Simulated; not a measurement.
# Which site? a vacancy of Ga in generalised stacking fault on (111) (glide set) of a GaP-AlP solid solution (72 atoms), part 2 of 2

Aim: make a vacancy of Ga at several sites of generalised stacking fault on (111) (glide set) of a GaP-AlP solid solution (72 atoms), relax each, and compare their energies.

Kohn-Sham DFT, PBE, PAW (set soft_1), plane waves.

So far. Step 2 (Single point at the start): The r.m.s. force at the start is 1.8 eV/Å. Step 3 (Relaxation): The relaxation converged after 5 steps, 10.4 eV below its start, with a largest force component of 0.025 eV/Å.

## (5) Vacancy of Ga, site Ga69

The site has 4 bonded neighbours (P4) at 2.37 Å on average, by cutoffs that count no bonds between two metal atoms or like ions. The change is made in the relaxed cell and the atoms are relaxed again.

The input, input.yaml:

```yaml
crystal:
  lattice:
    - [6.68331, 0.0, 0.0]
    - [0.0, 11.57583, 0.0]
    - [2.78473, 0.0, 19.10326]
  atoms:
    [... atom lines 1 to 65 left out ...]
    - { symbol: P, position: [0.02375, 0.66657, 0.80688] }
    - { symbol: Ga, position: [0.34138, 0.66677, 0.84891] }
    - { symbol: P, position: [0.30352, 0.6666, 0.97368] }
    - { symbol: P, position: [0.80328, 0.5, 0.97397] }
    - { symbol: Al, position: [0.84223, 0.83327, 0.849] }
    - { symbol: P, position: [0.80378, 0.83312, 0.97352] }
kpoints:
  mp_grid: { grid: [2, 1, 1] }
hamiltonian:
  xc: pbe
  pseudopotentials: { kind: paw, paw: { folder: soft_1 } }
scf:
  occupations: { method: gaussian, width: 0.05 }
output:
  forces: true
  eigenvalues: true
relax:
  f_tol: 0.05
  max_steps: 90
```

Started as:

```sh
> dft run input.yaml --threads 4 --pin off --max-ram 15872MiB --backend cpu --events-out ev --progress --plain --runs-dir out
```

Numbers of over 12 decimals in the logs are rounded to 6 here.

Log:

```text
[...]
Crystal: 71 atoms, lattice volume = 1477.921 Å³
Basis set: ecut = 420 eV, 28913 PW (Γ), exchange–correlation on 90×160×270 points (8 copies of the dense FFT grid, shifted against one another)
Bands: 299, of which v1, the nominal top of the filled ones, is band 228 counted from 1 (227 counted from 0)
Symmetry: 1 space group operations
[...]
k-points: 2
[...]
SCF iter   1: F=—  HF=-101229.393765 eV  |F-HF|=—  |Δ(HF+E_count)|=         —  Δρ=4.69e-2  dr2=3.48e1  ethr=3.10e-3  ⟨swp⟩=7.5  Hψ=2612  notcnv=0  defer=123
[...]
SCF iter   9: F=-101221.506736 eV  HF=-101221.506757 eV  |F-HF|=2.13e-5  |Δ(HF+E_count)|=   8.50e-5  Δρ=2.88e-5  dr2=1.72e-5  ethr=1.37e-8  ⟨swp⟩=16.5  Hψ=4259  notcnv=0
SCF 1 converged in 9 iterations: F = -101221.506736 eV  dr2 = 1.72e-5
[...]
relax step   1: F+E_penalty+E_count = -101221.50673617 eV  Δ(F+E_penalty+E_count) = +0.000e0 eV  max|allowed force component| = 4.194e-1 eV/Å  Δτ_max = 0.0000 Å  (9 SCF iters, dr2 threshold 6.25e-5 eV, accepted)
[...]
relax step   2: F+E_penalty+E_count = -101221.71121009 eV  Δ(F+E_penalty+E_count) = -2.045e-1 eV  max|allowed force component| = 1.675e-1 eV/Å  Δτ_max = 0.1478 Å  (9 SCF iters, dr2 threshold 1.10e-5 eV, accepted)
[...]
relax step   3: F+E_penalty+E_count = -101221.74078780 eV  Δ(F+E_penalty+E_count) = -2.958e-2 eV  max|allowed force component| = 5.195e-2 eV/Å  Δτ_max = 0.0731 Å  (12 SCF iters, accepted)
[...]
relax step   4: F+E_penalty+E_count = -101221.74227720 eV  Δ(F+E_penalty+E_count) = -1.489e-3 eV  max|allowed force component| = 1.982e-2 eV/Å  Δτ_max = 0.0073 Å  (10 SCF iters, accepted)
SCF converged after 10 iterations
Free energy (F): -101221.742277 eV
[...]
Internal energy: -101221.717122 eV  (E = F + TS)
E sigma→0 (E₀):  -101221.729700 eV
Entropy (-TS):   -0.025155 eV (-0.354 meV/atom)
Fermi energy:    5.923276 eV
[...]
--- Forces (eV/Å), atoms counted from 1 ---
  atom   1  Al     0.00045158    -0.00013455     0.00067682
  atom   2  P      0.00013918    -0.00236857     0.00006624
  atom   3  Ga    -0.00179389    -0.00092842     0.00074738
  atom   4  P      0.00067236    -0.00128101     0.00018906
  atom   5  Ga     0.00249584    -0.00110553     0.00104654
  atom   6  P     -0.00196807     0.00071436     0.00003742
  atom   7  Al     0.00185835    -0.00052591     0.00442740
  atom   8  P     -0.00247627    -0.00138948    -0.00219307
  atom   9  Ga     0.00153036    -0.00010796     0.00185882
  atom  10  P      0.00024037    -0.00104463    -0.00015924
  atom  11  Al     0.00254901     0.00111334     0.00928233
  atom  12  P     -0.00285429     0.00092092    -0.00547263
  atom  13  Ga    -0.00280513    -0.00066682     0.01331459
  atom  14  P      0.00147479    -0.00052141    -0.00492124
[...]
atom  70  Al    -0.00758122     0.00786600     0.00596354
  atom  71  P     -0.00276143     0.00463846    -0.00997897
  max |Σ_I F_I| component: 5.29e-5 eV/Å
--- Band table (eV) ---
[...]
--- Relaxed structure (4 steps of the walk, 4 accepted, 0 SCFs on fresh bases) ---
  F+E_penalty+E_count = -101221.74227720 eV   max|allowed force component| = 1.982e-2 eV/Å
  atoms:
    - { symbol: Al, position: [0.455042, 0.168250, 0.014993] }
    - { symbol: P, position: [0.413357, 0.167302, 0.140072] }
    - { symbol: Ga, position: [0.730014, 0.167670, 0.182460] }
    - { symbol: P, position: [0.690531, 0.166880, 0.307233] }
[...]
- { symbol: P, position: [0.805143, 0.831625, 0.974094] }
```

Run time: 91 s. Hardware: 4 threads of Arm Neoverse V2, shared host; peak memory 4.2 GiB.

The relaxation converged after 4 steps, 0.236 eV below its start, with a largest force component of 0.020 eV/Å.

The surroundings of the place of the removed atom, after relaxation: 10 atoms, nearest first, with positions taken from that point. Atoms keep their numbers of the cell before the removal, where the removed atom was number 69.

```
atom      x      y      z  distance (Å)  bonds
 P66   1.02   1.73  -0.75          2.14      3
 P70   0.12   0.01   2.18          2.18      3
 P52   1.04  -1.77  -0.77          2.19      3
 P48  -2.09   0.00  -0.79          2.23      3
Al11  -2.04   0.00   3.11          3.72      4
Al71   0.00   3.76   0.01          3.76      4
Al55   0.01  -3.78   0.01          3.78      4
Ga65   1.01   1.90  -3.12          3.79      4
Ga67   3.32   1.84  -0.02          3.80      4
Al51   1.01  -1.91  -3.13          3.80      4
```

The column of bonds counts only the pairs P-Al within 2.83 Å, P-Ga within 2.83 Å; other neighbours, such as metal atoms beside each other in a compound, aren't counted, and periodic images can show an atom twice.

The largest move is 0.22 Å, by P66.

## (6) Vacancy of Ga, site Ga65

The site has 4 bonded neighbours (P4) at 2.37 Å on average. 

input.yaml, the sections that differ from step 5:

```yaml
crystal:
  lattice:
    - [6.68331, 0.0, 0.0]
    - [0.0, 11.57583, 0.0]
    - [2.78473, 0.0, 19.10326]
  atoms:
    [... atom lines 1 to 61 left out ...]
    - { symbol: P, position: [0.52589, 0.83318, 0.80655] }
    - { symbol: Ga, position: [0.78555, 0.66695, 0.51585] }
    - { symbol: P, position: [0.74558, 0.66656, 0.64034] }
    - { symbol: P, position: [0.02375, 0.66657, 0.80688] }
    - { symbol: Ga, position: [0.34138, 0.66677, 0.84891] }
    - { symbol: P, position: [0.30352, 0.6666, 0.97368] }
    - { symbol: Ga, position: [0.84083, 0.5001, 0.84932] }
    [... atom lines 69 to 71 left out ...]
# kpoints, hamiltonian, scf, output, relax: as in step 5
```

Log:

```text
[...]
Crystal: 71 atoms, lattice volume = 1477.921 Å³
Basis set: ecut = 420 eV, 28913 PW (Γ), exchange–correlation on 90×160×270 points (8 copies of the dense FFT grid, shifted against one another)
Bands: 299, of which v1, the nominal top of the filled ones, is band 228 counted from 1 (227 counted from 0)
Symmetry: 1 space group operations
[...]
k-points: 2
[...]
SCF iter   1: F=—  HF=-101229.185021 eV  |F-HF|=—  |Δ(HF+E_count)|=         —  Δρ=4.69e-2  dr2=3.45e1  ethr=3.10e-3  ⟨swp⟩=7.5  Hψ=2616  notcnv=0  defer=117
[...]
SCF iter   8: F=—  HF=-101221.400210 eV  |F-HF|=—  |Δ(HF+E_count)|=   6.86e-4  Δρ=6.52e-5  dr2=1.30e-4  ethr=3.06e-7  ⟨swp⟩=2.0  Hψ=778  notcnv=0  defer=127
SCF iter   9: F=-101221.400237 eV  HF=-101221.400247 eV  |F-HF|=9.63e-6  |Δ(HF+E_count)|=   3.73e-5  Δρ=2.44e-5  dr2=1.46e-5  ethr=1.37e-8  ⟨swp⟩=16.0  Hψ=4223  notcnv=0
SCF 1 converged in 9 iterations: F = -101221.400237 eV  dr2 = 1.46e-5
[...]
relax step   1: F+E_penalty+E_count = -101221.40023716 eV  Δ(F+E_penalty+E_count) = +0.000e0 eV  max|allowed force component| = 4.251e-1 eV/Å  Δτ_max = 0.0000 Å  (9 SCF iters, dr2 threshold 6.25e-5 eV, accepted)
[...]
relax step   2: F+E_penalty+E_count = -101221.59540456 eV  Δ(F+E_penalty+E_count) = -1.952e-1 eV  max|allowed force component| = 1.679e-1 eV/Å  Δτ_max = 0.1348 Å  (7 SCF iters, dr2 threshold 1.13e-5 eV, accepted)
[...]
relax step   3: F+E_penalty+E_count = -101221.62410160 eV  Δ(F+E_penalty+E_count) = -2.870e-2 eV  max|allowed force component| = 3.078e-2 eV/Å  Δτ_max = 0.0770 Å  (9 SCF iters, accepted)
SCF converged after 9 iterations
Free energy (F): -101221.624102 eV
[...]
Internal energy: -101221.603591 eV  (E = F + TS)
E sigma→0 (E₀):  -101221.613846 eV
Entropy (-TS):   -0.020511 eV (-0.289 meV/atom)
Fermi energy:    5.924484 eV
[...]
Σ components = -101221.624102   (vs F -101221.624102, Δ=0.00e0)
--- Forces (eV/Å), atoms counted from 1 ---
  atom   1  Al     0.00085049     0.00086689     0.00926933
  atom   2  P      0.00158329     0.00012828     0.00271669
  atom   3  Ga    -0.00689721    -0.00053742    -0.00004764
  atom   4  P      0.01063925     0.00396898    -0.00358689
[...]
atom  71  P      0.00158044     0.00252052    -0.02047033
  max |Σ_I F_I| component: 7.19e-6 eV/Å
--- Band table (eV) ---
[...]
--- Relaxed structure (3 steps of the walk, 3 accepted, 0 SCFs on fresh bases) ---
  F+E_penalty+E_count = -101221.62410160 eV   max|allowed force component| = 3.078e-2 eV/Å
  atoms:
    - { symbol: Al, position: [0.456054, 0.166459, 0.015066] }
    - { symbol: P, position: [0.413252, 0.166799, 0.140155] }
    - { symbol: Ga, position: [0.728875, 0.166563, 0.183280] }
    - { symbol: P, position: [0.688560, 0.166446, 0.308012] }
[...]
- { symbol: P, position: [0.805472, 0.832097, 0.972288] }
```

Elapsed: 66 s, on 4 threads; peak memory 4.2 GiB; 4.3 min of CPU time.

The relaxation converged after 3 steps, 0.224 eV below its start, with a largest force component of 0.031 eV/Å.

## (7) Vacancy of Ga, site Ga31

The site has 4 bonded neighbours (P4) at 2.38 Å on average. 

Input and log are left out; they have the form of those shown for this kind of step.

Wall time 92 s (4 threads of Arm Neoverse V2, shared host); peak memory 4.2 GiB.

The relaxation converged after 4 steps, 0.196 eV below its start, with a largest force component of 0.024 eV/Å.

The surroundings of the place of the removed atom, after relaxation: 10 atoms, nearest first, with positions taken from that point. Atoms keep their numbers of the cell before the removal, where the removed atom was number 31.

```
atom      x      y      z  distance (Å)  bonds
 P62   1.04  -1.77  -0.75          2.19      3
 P32   0.12  -0.01   2.19          2.19      3
 P26   1.06   1.80  -0.77          2.23      3
 P30  -2.10   0.00  -0.79          2.24      3
 Ga5  -2.03   0.00   3.13          3.74      4
Ga67  -0.01  -3.77   0.02          3.77      4
Ga61   1.00  -1.90  -3.12          3.79      4
Ga53   0.00   3.79   0.01          3.79      4
Al25   1.00   1.92  -3.14          3.81      4
Al71   3.34  -1.84  -0.01          3.81      4
```

The column of bonds counts only the pairs P-Al within 2.77 Å, P-Ga within 2.83 Å; other neighbours, such as metal atoms beside each other in a compound, aren't counted, and periodic images can show an atom twice.

The largest move is 0.20 Å, by P32.

## (8) Vacancy of Ga, site Ga17

The site has 4 bonded neighbours (P4) at 2.37 Å on average. 

Input and log are left out; they have the form of those shown for this kind of step.

The job ended after 64 s (4 threads of Arm Neoverse V2, shared host; peak memory 4.2 GiB).

The relaxation converged after 3 steps, 0.222 eV below its start, with a largest force component of 0.036 eV/Å.

The surroundings of the place of the removed atom, after relaxation: 10 atoms, nearest first, with positions taken from that point. Atoms keep their numbers of the cell before the removal, where the removed atom was number 17.

```
atom      x      y      z  distance (Å)  bonds
  P2   1.03  -1.74  -0.75          2.16      3
 P12   1.03   1.74  -0.75          2.16      3
 P18   0.11   0.00   2.20          2.20      3
 P16  -2.07   0.00  -0.77          2.21      3
 Al7   0.01  -3.76  -0.01          3.76      4
Al39   0.01   3.76  -0.01          3.76      4
Ga21  -0.98  -1.86   3.13          3.77      4
Ga43  -0.98   1.86   3.13          3.77      4
Al11   1.03   1.91  -3.12          3.80      4
Ga13   3.32   1.84  -0.01          3.80      4
```

The column of bonds counts only the pairs P-Al within 2.83 Å, P-Ga within 2.83 Å; other neighbours, such as metal atoms beside each other in a compound, aren't counted, and periodic images can show an atom twice.

The largest move is 0.21 Å, by P2.

## (9) The sites compared

All these cells hold the same atoms, so their energies can be compared with no chemical potential.

```
site  neighbours  mean distance (Å)  atoms within 6 Å  energy over the best site (eV)  before relaxation (eV)  gain on relaxing (eV)
Ga31          P4               2.38                43                            0.00                    0.00                   0.20
Ga69          P4               2.37                43                            0.03                    0.07                   0.24
Ga17          P4               2.37                46                            0.09                    0.11                   0.22
Ga65          P4               2.37                44                            0.15                    0.18                   0.22
```

Neighbours are those of the relaxed host within 2.77 Å (P-Ga); other pairs aren't counted.

## (10) Findings

The cheapest site is Ga31 (4 neighbours, P4); the dearest, Ga65 (4 neighbours, P4), costs 0.15 eV more. Over 4 sites the energy shows no clear trend with the mean distance to neighbours. Sites with the same first shell differ by up to 0.15 eV, from their geometry, farther neighbours or both. Relaxation gains 0.20 to 0.24 eV and leaves the best site the same.

**Limits.** Defects are neutral and interact with their images. Only 4 of the 18 Ga sites were tried; unless symmetry makes the others alike to these, a cheaper one may exist. The change leaves an odd electron count, and these runs have no spin polarisation. The stress is far from hydrostatic: its diagonal is 0.9, 3.4, 0.4 GPa, compression counted positive. Atoms were free to move along the slip, so the relaxation can undo part or all of it. The host structure and its lattice constant were typed by rule, without a check against the phase diagram. The pressure of 1.6 GPa shows the cell to be compressed for this functional.

The DFT runs together took 7.3 min of wall time.

[Logs are printed without paths, hosts, clocks, repeated set-up lines and the standing remarks that a program may print on its own settings, such as how far it seeks lower states.]

[Hosts, paths, dates, database ids (printed as entryN), source tags and the programs' standing remarks are cut or masked in the printed files.]
